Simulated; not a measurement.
# BePd3C (built on the sites of a database entry of CaPd3C): phonon inputs changed, part 2 of 2

Wanted: the effect of changed and faulty phonon settings on BePd3C (built on the sites of a database entry of CaPd3C).

DFT PBEsol, scalar-relativistic, plane waves, PAW.

So far, highest frequency on the path or at a solved wavevector (cm⁻¹): step 3 (the dispersion) 710.

The structure was built from a prototype and need not be the compound's stable phase.

## Step 4: Test: three SCF iterations

The change under test: three SCF iterations. The ground state may not be reached. Against the base run the input also has no q mesh.

File input.yaml:

```yaml
crystal:
  lattice:
    - [4.0156977755, 0.0, 0.0]
    - [0.0, 4.0156977755, 0.0]
    - [0.0, 0.0, 4.0156977755]
  atoms:
    - { symbol: Be, position: [0.0, 0.0, 0.0] }
    - { symbol: Pd, position: [0.0, 0.5, 0.5] }
    - { symbol: Pd, position: [0.5, 0.5, 0.0] }
    - { symbol: Pd, position: [0.5, 0.0, 0.5] }
    - { symbol: C, position: [0.5, 0.5, 0.5] }
kpoints:
  mp_grid: { grid: [12, 12, 12] }
hamiltonian:
  xc: pbesol
scf:
  occupations: { method: methfessel_paxton, width: 0.2 }
  max_iter: 3
output:
  eigenvalues: true
phonons:
  method: dfpt
```

Command:

```
dft run input.yaml --threads 4 --pin off --max-ram 14336MiB --backend cpu --events-out ev --progress --plain --runs-dir out
```

Numbers of over 12 decimals in the logs are rounded to 6 here.

The log of the run:

```text
zone centre: on kpoints.mp_grid the ground state, and the responses unless they are solved on pairs of k-points, stand on 343 of the mesh's 1728 k-points, reduced under 8 symmetry operations, with k and −k counted as one. Each operation leaves every solved displacement unchanged or reverses it
Engine: dft, aarch64-unknown-linux-gnu
Pseudopotentials: kind: paw
Pseudopotential: Be, paw, valence charge 2, recommended cutoff 420 eV (normal), Be.paw
Pseudopotential: Pd, paw, valence charge 18, recommended cutoff 420 eV (normal), Pd.paw
Pseudopotential: C, paw, valence charge 4, recommended cutoff 420 eV (normal), C.paw
Functional definition: PBEsol
  exchange = pbesol_x
  correlation = pbesol_c
Crystal: 5 atoms, lattice volume = 64.756 Å³
Basis set: ecut = 420 eV, 1309 PW (Γ), exchange–correlation on 54×54×54 points (8 copies of the dense FFT grid, shifted against one another)
Bands: 36, of which v1, the nominal top of the filled ones, is band 30 counted from 1 (29 counted from 0)
Symmetry: 48 space group operations
k-points: 343 of 1728 (irreducible under 8 space group operations)
Non-local potential: Be, projectors of the file, l = 0: 2, l = 1: 2, l = 2: 1
Non-local potential: Pd, projectors of the file, l = 0: 2, l = 1: 2, l = 2: 2, l = 3: 1
Non-local potential: C, projectors of the file, l = 0: 2, l = 1: 2, l = 2: 1
PAW form: soft (Blöchl's): semilocal exchange-correlation on the pseudo side does not see the compensation charge
PAW frozen core: Be, regenerated for the run's functional, and the local potential with it (the file was generated under x = pbe(κ = 0.804, μ = 0.219515), c = pbe(β = 0.066725))
PAW frozen core: Pd, regenerated for the run's functional, and the local potential with it (the file was generated under x = pbe(κ = 0.804, μ = 0.219515), c = pbe(β = 0.066725))
PAW frozen core: C, regenerated for the run's functional, and the local potential with it (the file was generated under x = pbe(κ = 0.804, μ = 0.219515), c = pbe(β = 0.066725))
PAW one-centre angular grid: Be, 110 points (default); XC on 64 Gauss nodes
PAW one-centre angular grid: Pd, 590 points (default); XC on 64 Gauss nodes
PAW one-centre angular grid: C, 110 points (default); XC on 64 Gauss nodes
Initial density: superposition of atomic densities (neutral atoms: chi_scale 0, normalization atom), corrected by the library's trained network
Initial wavefunctions: pseudopotential atomic-orbital guess
Functional: x = pbesol(κ = 0.804, μ = 0.123457), c = pbesol(β = 0.046)
SCF iter   1: F=—  HF=-21055.866541 eV  |F-HF|=—  |Δ(HF+E_count)|=         —  Δρ=8.02e-3  dr2=3.54e-2  ethr=1.77e-3  ⟨swp⟩=4.0  Hψ=108586  notcnv=0
preconditioner: auto → Kerker (q_TF=auto, 2.694 Å⁻¹)  [metal: Δε(μ)=0.014 eV  Ē_g=7.827 eV  σ=0.200 eV  W_gap=0.06  n_scr=18 (ndim 8)  ℏωp=27.7 eV  f_vac=0.000  D(μ)=4.14/eV (n_scr^D=32)]
SCF iter   2: F=—  HF=-21055.858410 eV  |F-HF|=—  |Δ(HF+E_count)|=   8.13e-3  S|Δr|=    0.00e0  Δρ=3.59e-3  dr2=6.92e-3  ethr=5.90e-5  ⟨swp⟩=3.0  Hψ=61923  notcnv=0
SCF iter   3: F=—  HF=-21055.856471 eV  |F-HF|=—  |Δ(HF+E_count)|=   1.94e-3  S|Δr|=    0.00e0  Δρ=7.91e-4  dr2=4.11e-4  ethr=1.15e-5  ⟨swp⟩=3.0  Hψ=61631  notcnv=0
Error: did not converge after 3 iterations: dr2 = 4.11e-4 (threshold 1.00e-11), under the density mixer `msr1`, which `scf.mixing.algorithm: auto` chose by the deck's other keys (type `scf.mixing.algorithm: msr1` to keep it); raise `scf.max_iter`, which need not help a stalled SCF, or adjust the mixing (`scf.mixing`) or, under a smearing, its width (`scf.occupations.width`, in either direction: another width is another result); this SCF holds its density and magnetisation to the symmetry operations that it keeps, and cannot end on a state that breaks one of them: if the state sought breaks one, re-run with `crystal.symmetry.detect: [rest of the remark cut]
```

Elapsed: 11 s, on 4 threads of Arm Neoverse V1, shared host; peak memory 0.74 GiB.

No converged result was reached; the numbers in the log don't describe the system.

The fault put into the input: too few SCF iterations.

## Step 5: Test: a typed displacement of 0.08 Å

The change under test: a typed displacement of 0.08 Å. A short step drowns in force noise and a long one picks up anharmonic terms. Against the base run the input also has finite displacements, to which this key belongs, in place of linear response, in the unit cell.

input.yaml, as its differences from that of step 4:

```diff
@@ -17,3 +17,2 @@
   occupations: { method: methfessel_paxton, width: 0.2 }
-  max_iter: 3
 output:
@@ -21,2 +20,4 @@
 phonons:
-  method: dfpt
+  method: fd
+  supercell: [1, 1, 1]
+  amplitude: 0.08
```

The log of the run:

```text
[...]
Crystal: 5 atoms, lattice volume = 64.756 Å³
Basis set: ecut = 420 eV, 1309 PW (Γ), exchange–correlation on 54×54×54 points (8 copies of the dense FFT grid, shifted against one another)
Bands: 36, of which v1, the nominal top of the filled ones, is band 30 counted from 1 (29 counted from 0)
Symmetry: 48 space group operations
k-points: 84 of 1728
[...]
SCF iter   1: F=—  HF=-21055.866248 eV  |F-HF|=—  |Δ(HF+E_count)|=         —  Δρ=7.82e-3  dr2=3.25e-2  ethr=1.77e-3  ⟨swp⟩=5.2  Hψ=11974  notcnv=0
[...]
SCF iter   7: F=-21055.856371 eV  HF=-21055.856371 eV  |F-HF|=1.53e-10  |Δ(HF+E_count)|=   1.54e-9  S|Δr|=    0.00e0  Δρ=1.29e-6  dr2=7.94e-10  ethr=1.67e-12  ⟨swp⟩=6.7  Hψ=13176  notcnv=0
SCF 1 converged in 7 iterations: F = -21055.856371 eV  dr2 = 7.94e-10
[...]
Symmetry: 6 space group operations
k-points: 189 of 1728 (time reversal used)
[...]
SCF iter   8: F=-21055.857073 eV  HF=-21055.857073 eV  |F-HF|=2.55e-11  |Δ(HF+E_count)|=    0.00e0  S|Δr|=    0.00e0  Δρ=2.98e-7  dr2=6.06e-11  ethr=1.00e-12  ⟨swp⟩=4.0  Hψ=22424  notcnv=0
SCF 2 converged in 8 iterations: F = -21055.857073 eV  dr2 = 6.06e-11
[...]
SCF iter   9: F=-21055.828037 eV  HF=-21055.828037 eV  |F-HF|=3.64e-12  |Δ(HF+E_count)|=  9.46e-11  S|Δr|=    0.00e0  Δρ=1.95e-7  dr2=1.68e-11  ethr=1.00e-12  ⟨swp⟩=4.0  Hψ=22405  notcnv=0
SCF 3 converged in 9 iterations: F = -21055.828037 eV  dr2 = 1.68e-11
Symmetry: 2 space group operations
k-points: 476 of 1728 (time reversal used)
[...]
SCF iter   9: F=-21055.829332 eV  HF=-21055.829332 eV  |F-HF|=6.18e-11  |Δ(HF+E_count)|=  8.00e-11  S|Δr|=    0.00e0  Δρ=3.86e-7  dr2=9.43e-11  ethr=1.00e-12  ⟨swp⟩=4.0  Hψ=56468  notcnv=0
SCF 4 converged in 9 iterations: F = -21055.829332 eV  dr2 = 9.43e-11
the harmonic batch is solved at displacements of 0.04 Å and a dr2 threshold of 1.0e-9 eV too, to whose constants those of the typed 0.08 Å and 1.0e-9 eV are held (scf.occupations.method, Limitations)
SCF iter   1: F=—  HF=-21055.866248 eV  |F-HF|=—  |Δ(HF+E_count)|=         —  Δρ=7.82e-3  dr2=3.25e-2  ethr=1.77e-3  ⟨swp⟩=5.2  Hψ=11974  notcnv=0
[...]
SCF iter   7: F=-21055.856371 eV  HF=-21055.856371 eV  |F-HF|=1.53e-10  |Δ(HF+E_count)|=   1.54e-9  S|Δr|=    0.00e0  Δρ=1.29e-6  dr2=7.94e-10  ethr=1.67e-12  ⟨swp⟩=6.7  Hψ=13176  notcnv=0
SCF 5 converged in 7 iterations: F = -21055.856371 eV  dr2 = 7.94e-10
[...]
SCF iter   8: F=-21055.856552 eV  HF=-21055.856552 eV  |F-HF|=0.00e0  |Δ(HF+E_count)|=  3.64e-12  S|Δr|=    0.00e0  Δρ=1.14e-7  dr2=7.88e-12  ethr=1.00e-12  ⟨swp⟩=4.0  Hψ=21056  notcnv=0
SCF 6 converged in 8 iterations: F = -21055.856552 eV  dr2 = 7.88e-12
[...]
SCF iter   8: F=-21055.849321 eV  HF=-21055.849321 eV  |F-HF|=4.37e-11  |Δ(HF+E_count)|=  1.86e-10  S|Δr|=    0.00e0  Δρ=2.69e-7  dr2=5.46e-11  ethr=1.00e-12  ⟨swp⟩=4.0  Hψ=22443  notcnv=0
SCF 7 converged in 8 iterations: F = -21055.849321 eV  dr2 = 5.46e-11
[...]
SCF iter   9: F=-21055.849605 eV  HF=-21055.849605 eV  |F-HF|=1.82e-11  |Δ(HF+E_count)|=  1.09e-11  S|Δr|=    0.00e0  Δρ=1.57e-7  dr2=1.33e-11  ethr=1.00e-12  ⟨swp⟩=4.0  Hψ=55230  notcnv=0
SCF 8 converged in 9 iterations: F = -21055.849605 eV  dr2 = 1.33e-11
WARN: the harmonic batch is taken at displacements of 0.04 Å and a dr2 threshold of 1.0e-9 eV from here on, in place of the typed 0.08 Å and 1.0e-9 eV, a step that its levels, its solves or its constants may not bear out (scf.occupations.method, Limitations); of what is allowed (1 % of a squared frequency or a pattern's product, and what the solves leave) the two part by 3.71
[...]
SCF iter   1: F=—  HF=-21055.866248 eV  |F-HF|=—  |Δ(HF+E_count)|=         —  Δρ=7.82e-3  dr2=3.25e-2  ethr=1.77e-3  ⟨swp⟩=5.2  Hψ=11974  notcnv=0
[...]
SCF iter   7: F=-21055.856371 eV  HF=-21055.856371 eV  |F-HF|=1.53e-10  |Δ(HF+E_count)|=   1.54e-9  S|Δr|=    0.00e0  Δρ=1.29e-6  dr2=7.94e-10  ethr=1.67e-12  ⟨swp⟩=6.7  Hψ=13176  notcnv=0
SCF 9 converged in 7 iterations: F = -21055.856371 eV  dr2 = 7.94e-10
[...]
SCF iter   7: F=-21055.856416 eV  HF=-21055.856416 eV  |F-HF|=0.00e0  |Δ(HF+E_count)|=  7.28e-12  S|Δr|=    0.00e0  Δρ=1.93e-7  dr2=1.78e-11  ethr=1.00e-12  ⟨swp⟩=4.0  Hψ=22320  notcnv=0
SCF 10 converged in 7 iterations: F = -21055.856416 eV  dr2 = 1.78e-11
[...]
SCF iter   8: F=-21055.854610 eV  HF=-21055.854610 eV  |F-HF|=7.28e-12  |Δ(HF+E_count)|=  3.27e-11  S|Δr|=    0.00e0  Δρ=1.12e-7  dr2=7.73e-12  ethr=1.00e-12  ⟨swp⟩=4.0  Hψ=21647  notcnv=0
SCF 11 converged in 8 iterations: F = -21055.854610 eV  dr2 = 7.73e-12
[...]
SCF iter   8: F=-21055.854679 eV  HF=-21055.854679 eV  |F-HF|=1.09e-11  |Δ(HF+E_count)|=  5.82e-11  S|Δr|=    0.00e0  Δρ=2.48e-7  dr2=3.04e-11  ethr=1.00e-12  ⟨swp⟩=4.0  Hψ=56468  notcnv=0
SCF 12 converged in 8 iterations: F = -21055.854679 eV  dr2 = 3.04e-11
the harmonic batch is taken at displacements of 0.02 Å and a dr2 threshold of 1.0e-9 eV from here on, in place of 0.04 Å and 1.0e-9 eV, a step that its levels, its solves or its constants may not bear out (scf.occupations.method, Limitations); of what is allowed (1 % of a squared frequency or a pattern's product, and what the solves leave) the two part by 0.85
SCF converged after 7 iterations
[...]
Free energy (F): -21055.856371 eV
[...]
Internal energy: -21055.848899 eV  (E = F + TS)
E sigma→0 (E₀):  -21055.854503 eV
Entropy (-TS):   -0.007471 eV (-1.494 meV/atom)
Fermi energy:    15.938266 eV
[...]
--- Band table (eV; the first three rows and the last of 84) ---
  k-point 0: bands = [... 26 lower, 13.4153, 14.8210, 14.8210, 14.8210, 14.9244, 18.3445, 18.3445, 18.3445, ... 2 higher]
  k-point 1: bands = [... 26 lower, 13.6564, 14.8211, 14.8805, 14.9170, 14.9170, 18.2711, 18.4371, 18.4371, ... 2 higher]
  k-point 2: bands = [... 26 lower, 13.8977, 14.7519, 14.8214, 15.1681, 15.1681, 18.2479, 18.6997, 18.6997, ... 2 higher]
  k-point 83: bands = [... 26 lower, 14.6766, 14.6766, 14.7172, 14.7172, 14.7172, 18.1944, 18.1944, 18.1944, ... 2 higher]
--- Phonons: 3 displaced members + reference (amplitude 0.02 Å, Σ member SCF iterations 23) ---
  symmetry images taken by strict's conditions (phonons.symmetry_images: auto; settled by no image being taken that strict refuses)
  ASR residual: 7.453e-3 → 0.000e0 eV/Å²; symmetrization residual: 2.998e-3 eV/Å²
  largest component of a force at the reference: 6.7e-29 eV/Å
  ASR residual per site (eV/Å²): 1.34e-4 3.51e-3 3.51e-3 3.51e-3 7.45e-3
[...]
```

Run time: 2.8 min. Hardware: 4 threads; peak memory 1 GiB.

This step gave:

```
sum-rule residual before enforcement                    : 0.007453 eV/Å²
highest optical mode at the zone centre (no LO-TO term) : 492.4 cm⁻¹
lowest optical zone-centre mode                         : -107.4 cm⁻¹
```

Patterns of degenerate modes are one choice out of their space. The modes at Γ (shares of kinetic energy by element, %) (negative means imaginary):

| mode | frequency (cm⁻¹) | symmetry | Be % | Pd % | C % |
| --- | --- | --- | --- | --- | --- |
| 1 | -107.4 | T1u | 85 | 13 | 2 |
| 2 | -107.4 | T1u | 85 | 13 | 2 |
| 3 | -107.4 | T1u | 85 | 13 | 2 |
| 4 | 0.0 | acoustic | 3 | 94 | 4 |
| 5 | 0.0 | acoustic | 3 | 94 | 4 |
| 6 | 0.0 | acoustic | 3 | 94 | 4 |
| 7 | 75.2 | T2u | 0 | 100 | 0 |
| 8 | 75.2 | T2u | 0 | 100 | 0 |
| 9 | 75.2 | T2u | 0 | 100 | 0 |
| 10 | 143.5 | T1u | 13 | 74 | 13 |
| 11 | 143.5 | T1u | 13 | 74 | 13 |
| 12 | 143.5 | T1u | 13 | 74 | 13 |
| 13 | 492.4 | T1u | 0 | 19 | 81 |
| 14 | 492.4 | T1u | 0 | 19 | 81 |
| 15 | 492.4 | T1u | 0 | 19 | 81 |

With finite displacements and a typed displacement of 0.08 Å in place of linear response, the modes at Γ move by up to 0.2 cm⁻¹. The program judged the typed step too long and went on with 0.02 Å, as its log says.

## Step 6: Summary of results

```json
{
 "highest optical mode at the zone centre (no LO-TO term), base": "492 cm⁻¹",
 "lowest optical zone-centre mode, base": "-108 cm⁻¹",
 "highest optical mode at the zone centre (no LO-TO term), a typed displacement of 0.08 Å": "492 cm⁻¹",
 "lowest optical zone-centre mode, a typed displacement of 0.08 Å": "-107 cm⁻¹"
}
```

**Reading.** With three SCF iterations the run did not converge: too few SCF iterations. With finite displacements and a typed displacement of 0.08 Å in place of linear response, the modes at Γ move by up to 0.2 cm⁻¹. The program judged the typed step too long and went on with 0.02 Å, as its log says. The base run itself has imaginary modes: it ran to its end, but the structure is not a minimum. With no gap, or one that is small against the smearing, the frequencies hang on the k mesh and the smearing, most of all near Kohn anomalies. A phonon run warned that its eigensolver left some bands unconverged in a pass. The starting cell was built on a prototype and not taken from a measurement, so the phase need not exist. These are harmonic frequencies at zero temperature: anharmonic shifts, linewidths and thermal expansion are left out.

[Logs are printed without paths, hosts, clocks, repeated set-up lines and the standing remarks that a program may print on its own settings, such as how far it seeks lower states.]

[Hosts, paths, dates, database ids (printed as entryN), source tags and the programs' standing remarks are cut or masked in the printed files.]
